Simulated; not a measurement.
# Pb/HfS2/Pb: the effect of an inserted layer, part 3 of 7

Aim: how does a layer inserted at one face change the conductance of Pb/HfS2/Pb? Both electrodes are Pb fcc(111); the barrier is HfS2 1T layers (two layers in the relaxed core). In the first transport cell, after relaxation, the nearest pair of electrode and barrier is Pb–S at 3.61 Å, at a slant, too long for a bond, at the lower face and Pb–S at 3.61 Å, at a slant, too long for a bond, at the upper one. A gap without bonds adds to the barrier. Added layers are forced onto the same net, whatever their own spacing. All share a net of side 3.63 Å, which strains the lower electrode by +2.1 % and the barrier by +0.0 %, against typed lattice constants near PBE's. The first steps treat the bulk electrodes alone.

PBE+D3(BJ) DFT, plane waves, PAW files (the session's first sound run).

So far. Step 3 (Relaxation, 14 atoms): The largest force component on a free atom ends at 0.037 eV/Å. At one or more of this run's solves the program warned of density in the dipole ramp over its bound, where dipole, forces and levels can be off.

**4. The open system: T(E), inserted clean, atomic planes in the barrier 6**

This step: PBE DFT, plane waves, PAW files; ballistic transmission by layer matching between semi-infinite leads.

System of this step: Pb/HfS2/Pb. The cell holds 22 atoms: 16 Pb, 4 S and 2 Hf. Cell: a = 3.630 Å, b = 3.630 Å, c = 67.568 Å, α = 90.0°, β = 90.0°, γ = 120.0°. Regions: left electrode, 8 atoms (8 Pb); barrier, 6 atoms (4 S and 2 Hf); right electrode, 8 atoms (8 Pb). Vacuum lies along c.

The relaxed core is set between ideal electrode layers (this cell holds 6 atomic planes between the electrodes; where that differs from the relaxed slab, whole periods were copied in or cut out without a new relaxation), which the solver continues as semi-infinite leads. A wide energy window on a coarse mesh (12×12) shows where the Fermi level lies against the barrier's bands; the projected density of states shows how far the metals' states reach in.

Contents of input.yaml:

```yaml
crystal:
  lattice:
    - [3.63, 0.0, 0.0]
    - [-1.815, 3.1436722157, 0.0]
    - [0.0, 0.0, 67.5676361145]
  atoms:
    - { symbol: Pb, position: [0.66666667, 0.33333333, 0.1035998949] }
    - { symbol: Pb, position: [0.0, 0.0, 0.144639267] }
    - { symbol: Pb, position: [0.33333333, 0.66666667, 0.1856786391] }
    - { symbol: Pb, position: [0.66666667, 0.33333333, 0.2267180111] }
    - { symbol: Pb, position: [0.0, 0.0, 0.2677573832] }
    - { symbol: Pb, position: [0.33333333, 0.66666667, 0.3087967553] }
    - { symbol: Pb, position: [0.66666667, 0.33333333, 0.3498361274] }
    - { symbol: Pb, position: [0.0, 0.0, 0.3917601107] }
    - { symbol: S, position: [0.33333333, 0.66666667, 0.4352747458] }
    - { symbol: Hf, position: [0.0, 0.0, 0.4573213362] }
    - { symbol: S, position: [0.66666667, 0.33333333, 0.4784914915] }
    - { symbol: S, position: [0.33333333, 0.66666667, 0.5215084898] }
    - { symbol: Hf, position: [0.0, 0.0, 0.5426786455] }
    - { symbol: S, position: [0.66666667, 0.33333333, 0.5647252368] }
    - { symbol: Pb, position: [0.0, 0.0, 0.6082398739] }
    - { symbol: Pb, position: [0.33333333, 0.66666667, 0.6501638726] }
    - { symbol: Pb, position: [0.66666667, 0.33333333, 0.6912032447] }
    - { symbol: Pb, position: [0.0, 0.0, 0.7322426168] }
    - { symbol: Pb, position: [0.33333333, 0.66666667, 0.7732819889] }
    - { symbol: Pb, position: [0.66666667, 0.33333333, 0.8143213609] }
    - { symbol: Pb, position: [0.0, 0.0, 0.855360733] }
    - { symbol: Pb, position: [0.33333333, 0.66666667, 0.8964001051] }
kpoints:
  mp_grid: { grid: [8, 8, 1] }
scf:
  occupations: { method: fermi_dirac, width: 0.1 }
  max_iter: 150
hamiltonian:
  xc: pbe
output:
  transmission:
    kmesh: [12, 12]
    e_range: [-2, 3]
    de: 0.1
    leads: [[3, 4], [18, 19]]
  dos: { projected: true, e_range: [-6, 5], de: 0.05 }
  write_potential: true
  write_density: true
  volumetric_format: npy
```

Launch:

```console
> dft run input.yaml --threads 4 --pin off --max-ram 10240MiB --backend cpu --events-out ev --progress --plain --runs-dir out
```

Numbers of over 12 decimals in the logs are rounded to 6 here.

The program printed:

```text
[...]
Crystal: 22 atoms, lattice volume = 771.050 Å³
Basis set: ecut = 420 eV, 14877 PW (Γ)
Bands: 180, of which v1, the nominal top of the filled ones, is band 150 counted from 1 (149 counted from 0)
Symmetry: 12 space group operations
[...]
k-points: 10 of 64
[...]
SCF iter   1: F=—  HF=-225562.413143 eV  |F-HF|=—  |Δ(HF+E_count)|=         —  Δρ=1.63e-3  dr2=2.75e0  ethr=1.77e-3  ⟨swp⟩=7.2  Hψ=6946  notcnv=0  defer=9
[...]
SCF iter   8: F=-225562.401725 eV  HF=-225562.401725 eV  |F-HF|=4.89e-9  |Δ(HF+E_count)|=   1.17e-8  Δρ=8.17e-7  dr2=1.15e-8  ethr=3.33e-11  ⟨swp⟩=9.1  Hψ=6860  notcnv=0
SCF 1 converged in 8 iterations: F = -225562.401725 eV  dr2 = 1.15e-8
[...]
transmission: 116 of 1140 steps passed
transmission: 228 of 1140 steps passed
[...]
transmission: 1140 of 1140 steps passed
WARN: The output density's exchange-correlation potential varies sharply where the density is thin. Do not read a vacuum level from v_tot or v_xc, or from such a field of the output density. On a cell that repeats whose density bears no net charge and no dipole along the vacuum's axis use v_es (v_loc + v_h of the components); under efield.dipole_correction with no amplitude use v_es + v_field, which holds any externa [...]
SCF converged after 8 iterations
Free energy (F): -225562.401725 eV
[...]
Internal energy: -225562.056372 eV  (E = F + TS)
E sigma→0 (E₀):  -225562.229048 eV
Entropy (-TS):   -0.345353 eV (-15.698 meV/atom)
Fermi energy:    7.975895 eV
[...]
--- Band table (eV; the first three rows and the last of 10) ---
  k-point 0: bands = [... 146 lower, 9.3362, 9.5128, 9.7020, 9.7055, 10.9378, 11.0257, 11.6220, 11.9931, ... 26 higher]
  k-point 1: bands = [... 146 lower, 9.4207, 9.4980, 9.8642, 10.0413, 10.5312, 10.5316, 10.6400, 10.6464, ... 26 higher]
  k-point 2: bands = [... 146 lower, 8.2462, 8.2795, 8.4641, 8.4860, 8.7198, 8.7260, 9.0447, 9.0491, ... 26 higher]
  k-point 9: bands = [... 146 lower, 6.2271, 6.2273, 6.3096, 6.3125, 6.9463, 6.9464, 7.0789, 7.0792, ... 26 higher]
--- Transmission ---
  basis      : 97 plane waves across, 60 finite elements along
  points     : 19, standing for a mesh of 12 x 12
  energies   : 51 from -2.000000 to 3.000000 eV about the Fermi level, 0.100000 eV apart; the leads are filled to 0.000000 eV, and channels, transmission and decay are at 0.000000 eV
  crystal 0  : Pb1, at the sites [3, 4], period 2.7729 Å, over 19.41 Å; its Hamiltonian steps by up to 37.2 meV: too much for a lead, lay more layers or, if its atoms are ordered, name the step of that order
    offset         : up to 0.0000 Å between an atom of the period and one for which it stands
    channels       : 1.381944e0 a spin
    conductance    : none, the energies end too early or step too widely for 300 K: set another output.transmission.e_range or a lower de, or, where they end at an eighth of basis.ecutwfc, a higher one
    slowest decay  : 0.0955 /Å at (0.5000, 0.0000)
[...]
channels       : 1.381944e0 a spin
[...]
slowest decay  : 0.0971 /Å at (0.5000, 0.0000)
  junction   : crystal 0 to crystal 1, 16.01 to 50.16 Å
    transmission   : 5.279810e-2 a spin
[...]
```

Wall time 3.5 min (4 threads of Arm Neoverse N1, shared host); peak memory 3.8 GiB.

This step gave:

```yaml
free_energy: -225562.4017 eV
fermi_energy: 7.976 eV
level_to_which_the_leads_are_filled: 0 eV from the Fermi level
transmission_at_the_fermi_level_a_spin_zone_mean: 0.05280
channels_of_the_lower_lead: 1.382
channels_of_the_upper_lead: 1.382
potential_step_in_the_lower_lead: 37.2 meV
potential_step_in_the_upper_lead: 37.2 meV
```

One spin. The transmission, zone mean by energy, zero at the Fermi level:

energy (eV), transmission, zone mean and a bar:
```
    -2.00      0.218 #######################
    -1.80      0.190 ####################
    -1.70      0.099 ##########
    -1.50      0.030 ###
    -1.30      0.012 #
    -1.10      0.006 
    -1.00      0.005 
    -0.80      0.003 
    -0.60      0.003 
    -0.40      0.003 
    -0.30      0.003 
    -0.10      0.036 ####
     0.00      0.053 #####
     0.10      0.072 #######
     0.20      0.092 ##########
     0.30      0.123 #############
     0.40      0.091 ##########
     0.60      0.056 ######
     0.80      0.170 ##################
     0.90      0.100 ##########
     1.10      0.047 #####
     1.30      0.082 #########
     1.40      0.077 ########
     1.60      0.097 ##########
     1.80      0.167 ##################
     2.00      0.204 ######################
     2.10      0.143 ###############
     2.20      0.209 ######################
     2.30      0.197 #####################
     2.50      0.188 ####################
     2.70      0.184 ###################
     2.80      0.140 ###############
     3.00      0.282 ##############################
```

One spin. The open channels, zone mean by energy, zero at the Fermi level:

```
energy (eV)  lower lead  upper lead
      -2.00        1.59        1.59
      -1.90        1.51        1.51
      -1.70        1.22        1.26
      -1.60       0.882       0.965
      -1.50       0.924       0.965
      -1.30       0.924       0.924
      -1.20        1.17        1.09
      -1.10        1.22        1.22
      -0.90        1.09        1.09
      -0.80        1.26        1.26
      -0.60        1.34        1.34
      -0.50        1.26        1.26
      -0.40        1.26        1.26
      -0.20        1.55        1.51
      -0.10        1.38        1.47
       0.00        1.38        1.38
       0.20        1.38        1.38
       0.30        1.34        1.34
       0.40        1.34        1.34
       0.60        1.47        1.47
       0.70        1.55        1.55
       0.80        1.59        1.59
       1.00        1.76        1.76
       1.10        1.67        1.67
       1.20        1.72        1.63
       1.40        1.72        1.72
       1.50        1.82        1.82
       1.60        1.86        1.86
       1.80        2.07        1.99
       1.90        2.07        2.07
       2.10        2.15        2.07
       2.20        2.15        2.15
       2.30        2.15        2.15
       2.50        2.15        2.15
       2.60        2.09        2.09
       2.70        2.13        2.05
       2.90        2.22        2.22
       3.00        2.22        2.22
```

Transmission over k1 and k2. At 0.0000 eV from the Fermi level; zeros and values more than six decades under the largest are shown at that floor.

log10 of the mean of each cell; the least values stand at a floor. Values, 12 rows by 12 columns:
```
-1.5  0.0 -2.0 -4.5 -4.5 -2.0  0.0 -1.5 -2.6 -4.6 -4.6 -2.6
-4.0 -2.0 -0.7 -2.2 -3.7 -2.2 -0.7 -2.0 -4.0 -4.6 -4.1 -4.6
-6.0 -4.5 -2.2 -2.2 -3.2 -3.2 -2.2 -2.2 -4.5 -6.0 -4.6 -4.6
-4.0 -4.5 -3.7 -3.2 -3.0 -2.7 -3.0 -3.2 -3.7 -4.5 -4.0 -2.6
-1.5 -2.0 -2.2 -3.2 -2.7 -1.9 -1.9 -2.7 -3.2 -2.2 -2.0 -1.5
-6.0  0.0 -0.7 -2.2 -3.0 -1.9 -1.7 -1.9 -3.0 -2.2 -0.7  0.0
-1.5 -1.5 -2.0 -2.2 -3.2 -2.7 -1.9 -1.9 -2.7 -3.2 -2.2 -2.0
-4.0 -2.6 -4.0 -4.5 -3.7 -3.2 -3.0 -2.7 -3.0 -3.2 -3.7 -4.5
-6.0 -4.6 -4.6 -6.0 -4.5 -2.2 -2.2 -3.2 -3.2 -2.2 -2.2 -4.5
-4.0 -4.6 -4.1 -4.6 -4.0 -2.0 -0.7 -2.2 -3.7 -2.2 -0.7 -2.0
-1.5 -2.6 -4.6 -4.6 -2.6 -1.5  0.0 -2.0 -4.5 -4.5 -2.0  0.0
-6.0 -1.5 -4.0 -6.0 -4.0 -1.5 -6.0 -1.5 -4.0 -6.0 -4.0 -1.5
```
Columns: k1 (b1) from -0.5 to 0.417; rows upwards: k2 (b2) from -0.5 to 0.417.

Open channels of the lower lead over k1 and k2. At 0.0000 eV from the Fermi level.

Ten even steps from '0' (0.00) to '9' (3.00):
```
333333339669
336666633696
336633663366
336333336339
336333333633
036633333663
333633333363
393363333363
366336633663
369633666663
396693333333
033333033333
```
Columns: k1 (b1) from -0.5 to 0.417; rows upwards: k2 (b2) from -0.5 to 0.417.

Projected DOS an atom over height of the atomic layer and energy from the Fermi level. Layers: Pb Pb Pb Pb Pb Pb Pb Pb S Hf S S Hf S Pb Pb Pb Pb Pb Pb Pb Pb; projections on atoms miss part of the total, and the computed bands can run out at the top of the range; a column is the mean of 2 neighbouring layers, the last of those left over.

Values in states/eV, 22 rows by 11 columns, each cell a mean:
```
0.11 0.09 0.09 0.12 0.04 0.02 0.04 0.12 0.09 0.09 0.11
0.24 0.23 0.22 0.24 0.24 0.14 0.24 0.24 0.22 0.23 0.24
0.38 0.34 0.34 0.39 0.35 0.17 0.35 0.39 0.34 0.34 0.38
0.55 0.46 0.48 0.58 0.66 0.13 0.66 0.58 0.48 0.46 0.55
0.76 0.70 0.71 0.75 1.35 0.19 1.35 0.75 0.71 0.70 0.76
0.85 0.73 0.73 0.84 0.80 0.17 0.80 0.84 0.73 0.73 0.85
0.82 0.73 0.74 0.80 0.61 0.15 0.61 0.80 0.74 0.73 0.82
0.70 0.63 0.62 0.69 0.70 0.15 0.70 0.69 0.62 0.63 0.70
0.60 0.55 0.56 0.60 0.68 0.15 0.68 0.60 0.56 0.55 0.60
0.63 0.61 0.60 0.61 0.46 0.14 0.46 0.61 0.60 0.61 0.63
0.54 0.55 0.54 0.53 0.19 0.07 0.19 0.53 0.54 0.55 0.54
0.48 0.39 0.39 0.48 0.05 0.03 0.05 0.48 0.39 0.39 0.48
0.61 0.50 0.49 0.63 0.08 0.08 0.08 0.63 0.49 0.50 0.61
0.84 0.60 0.64 0.73 0.33 0.51 0.33 0.73 0.64 0.60 0.84
0.74 0.87 0.85 0.60 0.72 1.26 0.72 0.60 0.85 0.87 0.74
0.42 0.55 0.54 0.36 0.60 1.40 0.60 0.36 0.54 0.55 0.42
0.19 0.30 0.30 0.22 0.67 1.40 0.67 0.22 0.30 0.30 0.19
0.04 0.13 0.13 0.12 1.65 1.48 1.65 0.12 0.13 0.13 0.04
0.00 0.00 0.00 0.05 0.85 0.66 0.85 0.05 0.00 0.00 0.00
0.00 0.00 0.00 0.05 1.01 1.14 1.01 0.05 0.00 0.00 0.00
0.00 0.00 0.00 0.03 0.70 0.73 0.70 0.03 0.00 0.00 0.00
0.00 0.00 0.00 0.01 0.45 0.42 0.45 0.01 0.00 0.00 0.00
```
Columns: height of the atomic layer (Å) from 8.39 to 59.2 (not evenly spaced); rows upwards: energy from the Fermi level (eV) from -6 to 5.

At the Fermi level the transmission is 0.053, as a zone mean for one spin on this coarse mesh. At the Fermi level the layers of this cell's barrier hold from 0.061 to 0.35 states an eV and atom: none is empty there, through tails of the electrodes' states or through bands of its own. In the worse lead the potential repeats within 37 meV, which the program flags as too much for a lead, so G carries that doubt.

**5. Conductance on a fine mesh, inserted clean, atomic planes in the barrier 6**

The conductance needs T(E) within ten thermal energies of the Fermi level, on steps under 1.5 kT, and a finer mesh (30×30), since the current can rest on few wavevectors.

input.yaml: that of step 4 with these lines changed.

```diff
@@ -37,9 +37,5 @@
   transmission:
-    kmesh: [12, 12]
-    e_range: [-2, 3]
-    de: 0.1
+    kmesh: [30, 30]
+    e_range: [-0.26, 0.27]
+    de: 0.0375
     leads: [[3, 4], [18, 19]]
-  dos: { projected: true, e_range: [-6, 5], de: 0.05 }
-  write_potential: true
-  write_density: true
-  volumetric_format: npy
```

The program printed:

```text
[...]
Crystal: 22 atoms, lattice volume = 771.050 Å³
Basis set: ecut = 420 eV, 14877 PW (Γ)
Bands: 180, of which v1, the nominal top of the filled ones, is band 150 counted from 1 (149 counted from 0)
Symmetry: 12 space group operations
[...]
k-points: 10 of 64
[...]
SCF iter   1: F=—  HF=-225562.413143 eV  |F-HF|=—  |Δ(HF+E_count)|=         —  Δρ=1.63e-3  dr2=2.75e0  ethr=1.77e-3  ⟨swp⟩=7.2  Hψ=6946  notcnv=0  defer=9
[...]
SCF iter   8: F=-225562.401725 eV  HF=-225562.401725 eV  |F-HF|=4.89e-9  |Δ(HF+E_count)|=   1.17e-8  Δρ=8.17e-7  dr2=1.15e-8  ethr=3.33e-11  ⟨swp⟩=9.1  Hψ=6860  notcnv=0
SCF 1 converged in 8 iterations: F = -225562.401725 eV  dr2 = 1.15e-8
[...]
transmission: 467 of 4641 steps passed
transmission: 934 of 4641 steps passed
[...]
transmission: 4641 of 4641 steps passed
SCF converged after 8 iterations
Free energy (F): -225562.401725 eV
[...]
Internal energy: -225562.056372 eV  (E = F + TS)
E sigma→0 (E₀):  -225562.229048 eV
Entropy (-TS):   -0.345353 eV (-15.698 meV/atom)
Fermi energy:    7.975895 eV
[...]
--- Band table (eV; the first three rows and the last of 10) ---
  k-point 0: bands = [... 146 lower, 9.3362, 9.5128, 9.7020, 9.7055, 10.9378, 11.0257, 11.6220, 11.9931, ... 26 higher]
  k-point 1: bands = [... 146 lower, 9.4207, 9.4980, 9.8642, 10.0413, 10.5312, 10.5316, 10.6400, 10.6464, ... 26 higher]
  k-point 2: bands = [... 146 lower, 8.2462, 8.2795, 8.4641, 8.4860, 8.7198, 8.7260, 9.0447, 9.0491, ... 26 higher]
  k-point 9: bands = [... 146 lower, 6.2271, 6.2273, 6.3096, 6.3125, 6.9463, 6.9464, 7.0789, 7.0792, ... 26 higher]
--- Transmission ---
  basis      : 97 plane waves across, 51 finite elements along
  points     : 91, standing for a mesh of 30 x 30
  filling    : by the input's occupations and mesh, since the crystals that have channels conduct as metals do. If one of these is a semiconductor, that mesh has misplaced its level
[...]
filled         : 6.0 meV over the level at which it is neutral
    channels       : 1.361111e0 a spin
    conductance    : 9.3120e14 S/m² at 300 K; may be off by some 0.0 % by where its bands' edges are placed, 3.7 % from the k-mesh, 0.1 % from the distance to neutral
    slowest decay  : 0.0426 /Å at (0.4333, 0.1000)
[...]
filled         : 3.4 meV under the level at which it is neutral
    channels       : 1.361111e0 a spin
[...]
slowest decay  : 0.0469 /Å at (0.4333, 0.1000)
  junction   : crystal 0 to crystal 1, 16.01 to 50.16 Å
    transmission   : 6.379255e-2 a spin
    conductance    : 4.1541e13 S/m² at 300 K (3.3699e13 on every other point, 4.1645e13 on every other energy)
    error estimate : 0.3 % from the energy spacing and 0.0 % from band edges of the leads and from resonances (wavevectors taken as independent; lower de), 24.5 % from the k-mesh, 76.7 % from the steps of its leads' Hamiltonians or their offsets (lay more layers), 2.7 % from the distance to neutral
    resistance     : 2.2998e-2 Ω µm² beyond half of each lead's own
```

The job ended after 6.1 min (4 threads; peak memory 3.4 GiB; 22 min of CPU time).

This step gave:

| Item | Value |
| --- | --- |
| transmission at the Fermi level (a spin, zone mean) | 0.06379 |
| channels of the lower lead | 1.361 |
| channels of the upper lead | 1.361 |
| ballistic conductance of the lower lead | 9.31e14 S/m² |
| ballistic conductance of the upper lead | 9.31e14 S/m² |
| junction conductance | 4.15e13 S/m² |
| error estimates by source, in the log's order | 0.3, 0, 24.5, 76.7, 2.7 % |
| resistance-area product beyond the leads | 0.02300 Ω um² |

One spin. Table of transmission, zone mean by energy, zero at the Fermi level:

| energy (eV) | transmission, zone mean |
| --- | --- |
| -0.260 | 0.00353 |
| -0.223 | 0.00446 |
| -0.185 | 0.00650 |
| -0.147 | 0.0121 |
| -0.110 | 0.0255 |
| -0.072 | 0.0378 |
| -0.035 | 0.0531 |
| 0.003 | 0.0638 |
| 0.040 | 0.0771 |
| 0.077 | 0.0711 |
| 0.115 | 0.0703 |
| 0.152 | 0.0784 |
| 0.190 | 0.0867 |
| 0.228 | 0.0820 |
| 0.265 | 0.0789 |

One spin. Open channels, zone mean against energy, zero at the Fermi level:

```csv
energy (eV),lower lead,upper lead
-0.260,1.33,1.33
-0.223,1.35,1.34
-0.185,1.36,1.36
-0.147,1.37,1.37
-0.110,1.35,1.35
-0.072,1.40,1.39
-0.035,1.37,1.37
0.003,1.36,1.36
0.040,1.36,1.36
0.077,1.39,1.36
0.115,1.36,1.37
0.152,1.36,1.35
0.190,1.37,1.37
0.228,1.40,1.39
0.265,1.40,1.40
```

Transmission over k1 and k2. At 0.0025 eV from the Fermi level; zeros and values more than six decades under the largest are shown at that floor.

log10 of the mean of each cell. Values, 12 rows by 16 columns:
```
-0.6 -0.1 -0.8 -2.5 -3.6 -3.5 -1.9 -0.3 -0.3 -0.8 -2.8 -3.5 -4.5 -4.4 -3.0 -3.4
-1.7 -0.5 -0.5 -1.3 -2.5 -3.2 -2.3 -1.0 -0.3 -1.1 -2.7 -3.8 -4.5 -4.2 -4.2 -3.3
-4.6 -2.7 -1.8 -1.6 -2.2 -3.1 -3.2 -2.2 -1.6 -1.9 -2.8 -4.2 -4.7 -4.4 -4.4 -4.5
-4.3 -3.6 -3.1 -2.8 -2.7 -3.0 -3.0 -2.9 -2.7 -2.7 -3.2 -3.5 -3.9 -4.2 -3.2 -3.3
-1.2 -1.8 -2.2 -2.7 -3.4 -2.8 -2.2 -2.0 -2.2 -2.8 -3.5 -2.8 -2.3 -2.0 -1.5 -1.4
-0.6 -0.2 -0.6 -1.4 -2.4 -2.8 -2.1 -1.8 -1.7 -2.0 -2.7 -2.6 -1.7 -0.8 -0.2 -0.5
-1.0 -0.3 -0.7 -1.4 -2.2 -2.9 -2.6 -2.0 -1.8 -1.9 -2.3 -3.0 -2.4 -1.6 -0.8 -0.4
-2.7 -2.7 -2.6 -2.7 -2.8 -3.4 -3.6 -2.8 -2.4 -2.3 -2.6 -3.2 -3.4 -3.0 -2.6 -2.7
-5.1 -4.4 -4.4 -4.8 -4.7 -3.3 -2.6 -2.2 -2.4 -3.1 -3.4 -2.7 -2.3 -2.4 -2.9 -4.7
-4.5 -4.4 -4.3 -4.3 -4.6 -3.6 -2.3 -1.2 -1.2 -2.2 -3.3 -2.7 -1.8 -1.1 -1.4 -2.8
-1.3 -3.1 -4.0 -4.4 -4.4 -3.0 -1.8 -0.3 -0.2 -1.3 -2.7 -3.3 -2.3 -1.0 -0.2 -0.4
-1.3 -1.0 -2.9 -4.6 -4.7 -3.3 -1.7 -0.7 -0.5 -0.7 -2.7 -4.5 -4.3 -2.5 -0.7 -0.4
```
Columns: k1 (b1) from -0.5 to 0.467; rows upwards: k2 (b2) from -0.5 to 0.467.

G = 4.2e13 S/m² (1/G = 0.0241 Ω µm²). The largest error estimate is 77 %, from the leads' potential steps. In the worse lead the potential repeats within 37 meV, which the program flags as too much for a lead, so G carries that doubt. By hand, Landauer's formula with T at one energy: G = (e²/h) ΣT / A = 3.874e-5 S × 0.128 / 11.41 Å² = 4.3e13 S/m², with T summed over both spins. The printed value averages T over the Fermi window and is 0.96 times this.

(Part 3 of 7 ends here.)

[Logs are printed without paths, hosts, clocks, repeated set-up lines and the standing remarks that a program may print on its own settings, such as how far it seeks lower states.]

[Hosts, paths, dates, database ids (printed as entryN), source tags and the programs' standing remarks are cut or masked in the printed files.]
